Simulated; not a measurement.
# What LaH3 (model cell, started as ReO3 type) distorts into, part 2 of 3

Which phase does LaH3 (model cell, started as ReO3 type) fall into along its unstable mode, and how much energy does it gain?

DFT PBE, scalar-relativistic, plane waves, PAW.

So far, highest frequency on the path or at a solved wavevector (cm⁻¹): step 2 (the dispersion) 1534. Also lowest frequency on the path (cm⁻¹): step 2 -254.

The structure was built from a prototype and need not be the compound's stable phase.

**5. Energy along the mode, all amplitudes (two of the runs are shown above)**

An imaginary frequency means negative curvature, so the energy should fall and then rise again as anharmonic terms take over.

This step gave:

```
depth at the lowest point sampled  : 0.907 meV/atom
largest atomic shift at that point : 0.22 Å
```

Table of energy from the parent by largest atomic shift:

| largest atomic shift (Å) | energy from the parent (meV/atom) |
| --- | --- |
| 0.000 | 0 |
| 0.040 | -0.06 |
| 0.080 | -0.227 |
| 0.140 | -0.587 |
| 0.220 | -0.907 |
| 0.320 | 0.007 |
| 0.450 | 5.95 |

Displacement at unit largest shift by atom:

| atom | x (Å) | y (Å) | z (Å) | size |
| --- | --- | --- | --- | --- |
| La1 | 0.00 | 0.00 | 0.00 | 0.01 |
| La2 | 0.00 | 0.00 | 0.00 | 0.01 |
| H3 | 0.01 | 1.00 | 0.00 | 1.00 |
| H4 | -0.01 | -1.00 | 0.00 | 1.00 |
| H5 | 1.00 | 0.01 | 0.00 | 1.00 |
| H6 | -1.00 | -0.01 | 0.00 | 1.00 |
| H7 | 0.00 | 0.00 | 0.00 | 0.00 |
| H8 | 0.00 | 0.00 | 0.00 | 0.00 |

The lowest of the steps tried is at 0.22 Å, 0.907 meV/atom below the parent; the bottom of the well need not coincide with a step.

**6. Relaxation from the frozen mode**

Starting from the lowest point found, all atoms and the cell are let go, so that strain and other modes of the same symmetry can join in.

input.yaml reads:

```yaml
crystal:
  lattice:
    - [4.6307254112, 0.0, 0.0]
    - [0.0, 4.6307254112, 0.0]
    - [0.0, 0.0, 9.2614508224]
  atoms:
    - { symbol: La, position: [-0.0001839342, -0.0001839342, 0.0] }
    - { symbol: La, position: [0.0001839342, 0.0001839342, 0.5] }
    - { symbol: H, position: [0.5003266254, 0.0475076324, 0.0] }
    - { symbol: H, position: [0.4996733746, -0.0475076324, 0.5] }
    - { symbol: H, position: [0.0475076324, 0.5003266254, 0.0] }
    - { symbol: H, position: [-0.0475076324, 0.4996733746, 0.5] }
    - { symbol: H, position: [0.0, 0.0, 0.25] }
    - { symbol: H, position: [0.0, 0.0, 0.75] }
kpoints:
  mp_grid: { grid: [6, 6, 4] }
hamiltonian:
  xc: pbe
scf:
  occupations: { method: fixed }
output:
  forces: true
  stress: true
  eigenvalues: true
relax:
  adjacent_minimum: "off"
  f_tol: 0.002
  max_steps: 120
  cell: { stress_tol: 0.03 }
```

The run is started by

```bash
$ dft run input.yaml --threads 4 --pin off --max-ram 7168MiB --backend cpu --events-out ev --progress --plain --runs-dir out
```

Numbers of over 12 decimals in the logs are rounded to 6 here.

Log:

```text
[...]
Crystal: 8 atoms, lattice volume = 198.599 Å³
Basis set: ecut = 420 eV, 3871 PW (Γ), exchange–correlation on 64×64×128 points (8 copies of the dense FFT grid, shifted against one another)
Bands: 22, of which v1, the nominal top of the filled ones, is band 14 counted from 1 (13 counted from 0)
Symmetry: 8 space group operations
[...]
k-points: 39 of 144
[...]
SCF iter   1: F=—  HF=-12596.484522 eV  |F-HF|=—  |Δ(HF+E_count)|=         —  Δρ=7.25e-3  dr2=1.20e-1  ethr=1.77e-3  ⟨swp⟩=4.6  Hψ=3314  notcnv=0  defer=170
[...]
SCF iter   7: F=-12596.452430 eV  HF=-12596.452429 eV  |F-HF|=1.50e-7  |Δ(HF+E_count)|=   4.94e-6  Δρ=3.76e-6  dr2=3.00e-8  ethr=3.57e-10  ⟨swp⟩=12.9  Hψ=6165  notcnv=0
SCF 1 converged in 7 iterations: F = -12596.452430 eV  dr2 = 3.00e-8
[...]
relax step   1: F+E_penalty+E_count = -12596.45242962 eV  Δ(F+E_penalty+E_count) = +0.000e0 eV  max|allowed force component| = 1.098e-2 eV/Å  Δτ_max = 0.0000 Å  P = -0.340 GPa  Ω = 198.599 Å³  (7 SCF iters, dr2 threshold 1.00e-7 eV, accepted)
Crystal: 8 atoms, lattice volume = 194.439 Å³
Basis set: ecut = 420 eV, 3803 PW (Γ), exchange–correlation on 64×64×128 points (8 copies of the dense FFT grid, shifted against one another)
[...]
iter 1 solved again at ethr=7.38e-5 eV; its pass at ethr=3.10e-3 eV (dr2=2.07e-2 eV) is discarded
[...]
SCF iter   6: F=-12596.460990 eV  HF=-12596.460990 eV  |F-HF|=9.17e-7  |Δ(HF+E_count)|=   6.92e-6  Δρ=6.79e-6  dr2=1.69e-7  ethr=2.86e-9  ⟨swp⟩=19.7  Hψ=9982  notcnv=0
SCF 2 converged in 6 iterations: F = -12596.460990 eV  dr2 = 1.69e-7
relax step   2: F+E_penalty+E_count = -12596.46099042 eV  Δ(F+E_penalty+E_count) = -8.561e-3 eV  max|allowed force component| = 3.231e-2 eV/Å  Δτ_max = 0.0417 Å  P = +0.222 GPa  Ω = 194.439 Å³  energy of the carried Pulay correction = +1.485e-3 eV  (6 SCF iters, dr2 threshold 8.00e-7 eV, accepted)
Crystal: 8 atoms, lattice volume = 192.429 Å³
Basis set: ecut = 420 eV, 3783 PW (Γ), exchange–correlation on 64×64×128 points (8 copies of the dense FFT grid, shifted against one another)
[...]
SCF iter   6: F=-12596.476979 eV  HF=-12596.476979 eV  |F-HF|=4.06e-7  |Δ(HF+E_count)|=   4.51e-6  Δρ=6.55e-6  dr2=1.04e-7  ethr=1.62e-9  ⟨swp⟩=21.9  Hψ=10568  notcnv=0
SCF 3 converged in 6 iterations: F = -12596.476979 eV  dr2 = 1.04e-7
relax step   3: F+E_penalty+E_count = -12596.47697899 eV  Δ(F+E_penalty+E_count) = -1.599e-2 eV  max|allowed force component| = 3.576e-2 eV/Å  Δτ_max = 0.1197 Å  P = +0.217 GPa  Ω = 192.429 Å³  energy of the carried Pulay correction = +2.213e-3 eV  (6 SCF iters, dr2 threshold 4.53e-7 eV, accepted)
[... from here on, the SCF cycles and remarks between the steps are left out ...]
relax step   4: F+E_penalty+E_count = -12596.51298151 eV  Δ(F+E_penalty+E_count) = -3.600e-2 eV  max|allowed force component| = 4.664e-2 eV/Å  Δτ_max = 0.1954 Å  P = -0.169 GPa  Ω = 190.161 Å³  energy of the carried Pulay correction = +3.044e-3 eV  (6 SCF iters, dr2 threshold 7.42e-7 eV, accepted)
relax step   5: F+E_penalty+E_count = -12596.58462630 eV  Δ(F+E_penalty+E_count) = -7.164e-2 eV  max|allowed force component| = 1.049e-1 eV/Å  Δτ_max = 0.1970 Å  P = -0.182 GPa  Ω = 185.902 Å³  energy of the carried Pulay correction = +4.632e-3 eV  (7 SCF iters, dr2 threshold 8.00e-7 eV, accepted)
relax step   6: F+E_penalty+E_count = -12596.67666195 eV  Δ(F+E_penalty+E_count) = -9.204e-2 eV  max|allowed force component| = 1.266e-1 eV/Å  Δτ_max = 0.1951 Å  P = -0.385 GPa  Ω = 181.011 Å³  energy of the carried Pulay correction = +6.499e-3 eV  (7 SCF iters, dr2 threshold 7.05e-7 eV, accepted)
relax step   7: F+E_penalty+E_count = -12596.79957675 eV  Δ(F+E_penalty+E_count) = -1.229e-1 eV  max|allowed force component| = 1.560e-1 eV/Å  Δτ_max = 0.1980 Å  P = -0.598 GPa  Ω = 174.438 Å³  energy of the carried Pulay correction = +9.086e-3 eV  (7 SCF iters, dr2 threshold 8.00e-7 eV, accepted)
relax step   8: F+E_penalty+E_count = -12596.98690419 eV  Δ(F+E_penalty+E_count) = -1.873e-1 eV  max|allowed force component| = 1.793e-1 eV/Å  Δτ_max = 0.1950 Å  P = -0.833 GPa  Ω = 166.254 Å³  energy of the carried Pulay correction = +1.244e-2 eV  (7 SCF iters, dr2 threshold 8.00e-7 eV, accepted)
relax step   9: F+E_penalty+E_count = -12597.25147370 eV  Δ(F+E_penalty+E_count) = -2.646e-1 eV  max|allowed force component| = 2.087e-1 eV/Å  Δτ_max = 0.1472 Å  P = -0.904 GPa  Ω = 157.678 Å³  energy of the carried Pulay correction = +1.612e-2 eV  (7 SCF iters, dr2 threshold 8.00e-7 eV, accepted)
relax step  10: F+E_penalty+E_count = -12597.44595330 eV  Δ(F+E_penalty+E_count) = -1.945e-1 eV  max|allowed force component| = 6.026e-1 eV/Å  Δτ_max = 0.1953 Å  P = -0.486 GPa  Ω = 150.005 Å³  energy of the carried Pulay correction = +1.956e-2 eV  (6 SCF iters, dr2 threshold 8.00e-7 eV, accepted)
relax step  11: F+E_penalty+E_count = -12597.52670283 eV  Δ(F+E_penalty+E_count) = -8.075e-2 eV  max|allowed force component| = 1.080e0 eV/Å  Δτ_max = 0.1942 Å  P = +0.837 GPa  Ω = 141.629 Å³  energy of the carried Pulay correction = +2.350e-2 eV  (6 SCF iters, dr2 threshold 8.00e-7 eV, accepted)
relax step  12: F+E_penalty+E_count = -12597.81069412 eV  Δ(F+E_penalty+E_count) = -2.840e-1 eV  max|allowed force component| = 8.336e-1 eV/Å  Δτ_max = 0.1923 Å  P = +0.335 GPa  Ω = 138.993 Å³  energy of the carried Pulay correction = +2.478e-2 eV  (7 SCF iters, dr2 threshold 8.00e-7 eV, accepted)
relax step  13: F+E_penalty+E_count = -12598.11544758 eV  Δ(F+E_penalty+E_count) = -3.048e-1 eV  max|allowed force component| = 2.732e-1 eV/Å  Δτ_max = 0.1925 Å  P = +1.179 GPa  Ω = 134.437 Å³  energy of the carried Pulay correction = +2.704e-2 eV  (6 SCF iters, dr2 threshold 8.00e-7 eV, accepted)
relax step  14: F+E_penalty+E_count = -12598.10841869 eV  Δ(F+E_penalty+E_count) = +7.029e-3 eV  max|allowed force component| = 1.329e-1 eV/Å  Δτ_max = 0.1950 Å  P = -2.247 GPa  Ω = 143.923 Å³  energy of the carried Pulay correction = +2.240e-2 eV  (7 SCF iters, dr2 threshold 8.00e-7 eV, rejected (line search))
relax step  15: F+E_penalty+E_count = -12598.16835601 eV  Δ(F+E_penalty+E_count) = -5.291e-2 eV  max|allowed force component| = 6.804e-2 eV/Å  Δτ_max = 0.0946 Å  P = -0.082 GPa  Ω = 137.282 Å³  energy of the carried Pulay correction = +2.562e-2 eV  (9 SCF iters, accepted)
relax step  16: F+E_penalty+E_count = -12598.19693382 eV  Δ(F+E_penalty+E_count) = -2.858e-2 eV  max|allowed force component| = 6.650e-2 eV/Å  Δτ_max = 0.1000 Å  P = -0.215 GPa  Ω = 136.574 Å³  energy of the carried Pulay correction = +2.597e-2 eV  (6 SCF iters, dr2 threshold 3.73e-7 eV, accepted)
relax step  17: F+E_penalty+E_count = -12598.22881631 eV  Δ(F+E_penalty+E_count) = -3.188e-2 eV  max|allowed force component| = 1.330e-1 eV/Å  Δτ_max = 0.1494 Å  P = -0.226 GPa  Ω = 135.473 Å³  energy of the carried Pulay correction = +2.652e-2 eV  (6 SCF iters, dr2 threshold 5.72e-7 eV, accepted)
relax step  18: F+E_penalty+E_count = -12598.28401861 eV  Δ(F+E_penalty+E_count) = -5.520e-2 eV  max|allowed force component| = 5.203e-2 eV/Å  Δτ_max = 0.2000 Å  P = -0.215 GPa  Ω = 132.587 Å³  energy of the carried Pulay correction = +2.797e-2 eV  (7 SCF iters, dr2 threshold 8.00e-7 eV, accepted)
relax step  19: F+E_penalty+E_count = -12598.32397924 eV  Δ(F+E_penalty+E_count) = -3.996e-2 eV  max|allowed force component| = 3.652e-2 eV/Å  Δτ_max = 0.2000 Å  P = -0.122 GPa  Ω = 128.950 Å³  energy of the carried Pulay correction = +2.984e-2 eV  (7 SCF iters, dr2 threshold 6.53e-7 eV, accepted)
relax step  20: F+E_penalty+E_count = -12598.33497346 eV  Δ(F+E_penalty+E_count) = -1.099e-2 eV  max|allowed force component| = 1.098e-2 eV/Å  Δτ_max = 0.1289 Å  P = +0.014 GPa  Ω = 126.671 Å³  energy of the carried Pulay correction = +3.104e-2 eV  (6 SCF iters, dr2 threshold 8.34e-8 eV, accepted)
relax step  21: F+E_penalty+E_count = -12598.33553296 eV  Δ(F+E_penalty+E_count) = -5.595e-4 eV  max|allowed force component| = 1.270e-2 eV/Å  Δτ_max = 0.0467 Å  P = -0.073 GPa  Ω = 126.249 Å³  energy of the carried Pulay correction = +3.126e-2 eV  (8 SCF iters, dr2 threshold 7.54e-9 eV, accepted)
relax step  22: F+E_penalty+E_count = -12598.33585670 eV  Δ(F+E_penalty+E_count) = -3.237e-4 eV  max|allowed force component| = 9.427e-3 eV/Å  Δτ_max = 0.0088 Å  P = +0.118 GPa  Ω = 125.915 Å³  energy of the carried Pulay correction = +3.143e-2 eV  (5 SCF iters, dr2 threshold 6.21e-8 eV, accepted)
relax step  23: F+E_penalty+E_count = -12598.33582331 eV  Δ(F+E_penalty+E_count) = +3.339e-5 eV  max|allowed force component| = 6.545e-4 eV/Å  Δτ_max = 0.0018 Å  P = -0.003 GPa  Ω = 126.206 Å³  energy of the carried Pulay correction = +3.128e-2 eV  (4 SCF iters, dr2 threshold 5.43e-8 eV, accepted)
relax step  24: F+E_penalty+E_count = -12598.33247843 eV  Δ(F+E_penalty+E_count) = +3.345e-3 eV  max|allowed force component| = 1.055e-3 eV/Å  Δτ_max = 0.0000 Å  P = -0.027 GPa  Ω = 126.206 Å³  stress off target by 8.33e-2 GPa  SCF on the basis re-selected at this cell (its energy is not comparable with the rows above)  (6 SCF iters)
relax step  25: F+E_penalty+E_count = -12598.33262440 eV  Δ(F+E_penalty+E_count) = -1.460e-4 eV  max|allowed force component| = 1.753e-3 eV/Å  Δτ_max = 0.0043 Å  P = -0.000 GPa  Ω = 126.065 Å³  energy of the carried Pulay correction = +8.001e-5 eV  (5 SCF iters, dr2 threshold 1.73e-8 eV, accepted)
relax step  26: F+E_penalty+E_count = -12598.33265314 eV  Δ(F+E_penalty+E_count) = -2.874e-5 eV  max|allowed force component| = 1.804e-4 eV/Å  Δτ_max = 0.0033 Å  P = -0.001 GPa  Ω = 126.024 Å³  energy of the carried Pulay correction = +1.036e-4 eV  (7 SCF iters, accepted)
[...]
SCF iter   3: F=-12598.332552 eV  HF=-12598.332552 eV  |F-HF|=1.53e-10  |Δ(HF+E_count)|=   1.03e-8  Δρ=3.15e-7  dr2=2.25e-11  ethr=1.00e-12  ⟨swp⟩=13.7  Hψ=6541  notcnv=0
SCF 27 converged in 3 iterations: F = -12598.332552 eV  dr2 = 2.25e-11
relax step  27: F+E_penalty+E_count = -12598.33255243 eV  Δ(F+E_penalty+E_count) = +1.007e-4 eV  max|allowed force component| = 1.816e-4 eV/Å  Δτ_max = 0.0000 Å  P = -0.002 GPa  Ω = 126.024 Å³  stress off target by 2.90e-3 GPa  SCF on the basis re-selected at this cell (its energy is not comparable with the rows above)  (3 SCF iters)
[...]
SCF converged after 3 iterations
Free energy (F): -12598.332552 eV
[...]
Internal energy: -12598.332552 eV  (E = F + TS)
E sigma→0 (E₀):  -12598.332552 eV
Fermi energy:    4.631414 eV
[...]
--- Forces (eV/Å), atoms counted from 1 ---
  atom   1  La     0.00000556     0.00000556     0.00000000
  atom   2  La    -0.00000556    -0.00000556    -0.00000000
  atom   3  H      0.00002771    -0.00018161    -0.00000000
  atom   4  H     -0.00002771     0.00018161     0.00000000
  atom   5  H     -0.00018161     0.00002771     0.00000000
  atom   6  H      0.00018161    -0.00002771    -0.00000000
  atom   7  H     -0.00000000     0.00000000     0.00000000
  atom   8  H      0.00000000     0.00000000     0.00000000
  max |Σ_I F_I| component: 1.08e-19 eV/Å
--- Stress (GPa, compression-positive) ---
       -0.001415      -0.000184       0.000000
       -0.000184      -0.001415       0.000000
        0.000000       0.000000      -0.002904
  P = ⅓ Tr σ = -0.0019 GPa (-0.019 kbar)
--- Band table (eV; the first three rows and the last of 39) ---
  k-point 0: bands = [... 10 lower, 2.2031, 3.2527, 4.6141, 4.6314, 7.2326, 7.2498, 7.2727, 7.3386, ... 4 higher]
  k-point 1: bands = [... 10 lower, 2.3080, 3.0393, 4.6160, 4.6283, 7.1884, 7.1967, 7.2973, 7.4208, ... 4 higher]
  k-point 2: bands = [... 10 lower, 2.6209, 2.6209, 4.6216, 4.6216, 7.1625, 7.1625, 7.3617, 7.3617, ... 4 higher]
  k-point 38: bands = [... 10 lower, 3.1450, 3.1450, 3.4627, 3.4627, 6.2710, 6.2710, 7.5656, 7.5656, ... 4 higher]
--- Relaxed structure (25 steps of the walk, 24 accepted, 2 SCFs on fresh bases) ---
  F+E_penalty+E_count = -12598.33255243 eV   max|allowed force component| = 1.816e-4 eV/Å   (the final SCF, on the basis selected at the relaxed cell)
  cell:  # Å, volume = 126.0238 Å³
    - [4.000627, -1.099690, 0.0]
    - [-1.099690, 4.000627, 0.0]
    - [0.0, 0.0, 8.517596]
  atoms:
    - { symbol: La, position: [0.208690, 0.208690, 0] }
    - { symbol: La, position: [-0.208690, -0.208690, 0.500000] }
    - { symbol: H, position: [0.877139, 0.542059, 0] }
    - { symbol: H, position: [0.122861, -0.542059, 0.500000] }
    - { symbol: H, position: [0.542059, 0.877139, 0] }
    - { symbol: H, position: [-0.542059, 0.122861, 0.500000] }
    - { symbol: H, position: [-3.7548960038056765e-18, -3.093472389729225e-18, 0.250000] }
    - { symbol: H, position: [-3.754896003805675e-18, -3.0934723897292252e-18, 0.750000] }
```

Elapsed: 69 s, on 4 threads of Arm Neoverse V2, shared host; peak memory 0.57 GiB.

Step by step (22 of 27):

| step | energy less that of the first step (eV) | largest force component (eV/Å) | pressure (GPa) | volume (Å³) |
| --- | --- | --- | --- | --- |
| 1 | 0.0000 | 0.0110 | -0.34 | 198.60 |
| 2 | -0.0086 | 0.0323 | 0.22 | 194.44 |
| 3 | -0.0245 | 0.0358 | 0.22 | 192.43 |
| 5 | -0.1322 | 0.1049 | -0.18 | 185.90 |
| 6 | -0.2242 | 0.1266 | -0.38 | 181.01 |
| 7 | -0.3471 | 0.1560 | -0.60 | 174.44 |
| 8 | -0.5345 | 0.1793 | -0.83 | 166.25 |
| 10 | -0.9935 | 0.6026 | -0.49 | 150.01 |
| 11 | -1.0743 | 1.0796 | 0.84 | 141.63 |
| 12 | -1.3583 | 0.8336 | 0.34 | 138.99 |
| 13 | -1.6630 | 0.2732 | 1.18 | 134.44 |
| 15 | -1.7159 | 0.0680 | -0.08 | 137.28 |
| 16 | -1.7445 | 0.0665 | -0.22 | 136.57 |
| 17 | -1.7764 | 0.1330 | -0.23 | 135.47 |
| 18 | -1.8316 | 0.0520 | -0.21 | 132.59 |
| 20 | -1.8825 | 0.0110 | 0.01 | 126.67 |
| 21 | -1.8831 | 0.0127 | -0.07 | 126.25 |
| 22 | -1.8834 | 0.0094 | 0.12 | 125.91 |
| 23 | -1.8834 | 0.0007 | 0.00 | 126.21 |
| 25 | -1.8802 | 0.0018 | 0.00 | 126.07 |
| 26 | -1.8802 | 0.0002 | 0.00 | 126.02 |
| 27* | -1.8801 | 0.0002 | 0.00 | 126.02 |

Relaxation steps marked * repeat the geometry before them on a plane-wave basis chosen anew for their cell, so energy and pressure can jump there. Other such steps can lie between the rows shown. Relaxation step 14 was tried and not accepted.

Forces are held to the 8 operations that the run works with; a distortion that breaks them can't arise in this run.

| cell as run | before | after | change |
| --- | --- | --- | --- |
| a (Å) | 4.631 | 4.149 | -10.4 % |
| b (Å) | 4.631 | 4.149 | -10.4 % |
| c (Å) | 9.261 | 8.518 | -8.0 % |
| γ (°) | 90.00 | 120.74 | +34.2 % |
| volume (Å³/atom) | 24.82 | 15.75 | -36.5 % |

The atoms that moved most (Å, as changes of fractional coordinates times the final cell):

| atom | dx | dy | dz | length |
| --- | --- | --- | --- | --- |
| H3 | 0.964 | 1.564 | 0.000 | 1.837 |
| H6 | -1.564 | -0.964 | 0.000 | 1.837 |
| H4 | -0.964 | -1.564 | 0.000 | 1.837 |
| H5 | 1.564 | 0.964 | 0.000 | 1.837 |
| La2 | -0.606 | -0.606 | 0.000 | 0.857 |
| La1 | 0.606 | 0.606 | 0.000 | 0.857 |

Numbers from this step:

| Property | Result |
| --- | --- |
| pressure | -0.001911 GPa |
| gap on the k-mesh | 0.8646 eV |
| volume per atom | 15.75 Å³ |

The distorted start has space group Cmcm; the relaxation ends in Cmcm.

**7. The new phase in its own primitive cell**

The relaxed structure is symmetrised, reduced to its primitive cell and relaxed tightly, as its phonons need.

input.yaml reads:

```yaml
crystal:
  lattice:
    - [3.6064688535, -2.0512722528, 0.0]
    - [3.6064688535, 2.0512722528, 0.0]
    - [0.0, 0.0, 8.5175959802]
  atoms:
    - { symbol: La, position: [0.7913101714, 0.2086898286, 0.25] }
    - { symbol: La, position: [0.2086898286, 0.7913101714, 0.75] }
    - { symbol: H, position: [0.4579413921, 0.8771385115, 0.25] }
    - { symbol: H, position: [0.5420586079, 0.1228614885, 0.75] }
    - { symbol: H, position: [0.1228614885, 0.5420586079, 0.25] }
    - { symbol: H, position: [0.8771385115, 0.4579413921, 0.75] }
    - { symbol: H, position: [0.0, 0.0, 0.5] }
    - { symbol: H, position: [0.0, 0.0, 0.0] }
kpoints:
  mp_grid: { grid: [8, 8, 4] }
hamiltonian:
  xc: pbe
scf:
  occupations: { method: fixed }
output:
  forces: true
  stress: true
  eigenvalues: true
relax:
  adjacent_minimum: "off"
  f_tol: 0.001
  max_steps: 60
  cell: { stress_tol: 0.01 }
```

Log:

```text
[...]
Crystal: 8 atoms, lattice volume = 126.024 Å³
Basis set: ecut = 420 eV, 2443 PW (Γ), exchange–correlation on 60×60×120 points (8 copies of the dense FFT grid, shifted against one another)
Bands: 22, of which v1, the nominal top of the filled ones, is band 14 counted from 1 (13 counted from 0)
Symmetry: 8 space group operations
[...]
k-points: 63 of 256
[...]
- [0.0, 0.0, 8.5175959802]
  atoms:
    - { symbol: La, position: [0.791310, 0.208690, 0.25] }
    - { symbol: La, position: [0.208690, 0.791310, 0.75] }
    - { symbol: H, position: [0.4579413921, 0.877139, 0.25] }
    - { symbol: H, position: [0.5420586079, 0.1228614885, 0.75] }
    - { symbol: H, position: [0.1228614885, 0.5420586079, 0.25] }
    - { symbol: H, position: [0.877139, 0.4579413921, 0.75] }
    - { symbol: H, position: [0.0, 0.0, 0.5] }
    - { symbol: H, position: [0.0, 0.0, 0.0] }
[key lines of the parts left out:]
SCF converged after 5 iterations
Free energy (F): -12598.333573 eV
Fermi energy:    4.630855 eV
P = ⅓ Tr σ = -0.0054 GPa (-0.054 kbar)
```

Elapsed: 4.8 s, on 4 threads; peak memory 0.52 GiB.

Little changed from the start: no atom moved by 0.005 Å and no cell edge by 0.1 %.

Numbers from this step:

- pressure: -0.005390 GPa
- gap on the k-mesh: 0.8651 eV
- direct gap on mesh: 1.848 eV

The largest force component left is 0.24 meV/Å and the pressure is -0.005 GPa, within the tolerances set. The cell now holds 15.75 Å³/atom.

(Part 2 of 3 ends here.)

[Logs are printed without paths, hosts, clocks, repeated set-up lines and the standing remarks that a program may print on its own settings, such as how far it seeks lower states.]

[Hosts, paths, dates, database ids (printed as entryN), source tags and the programs' standing remarks are cut or masked in the printed files.]
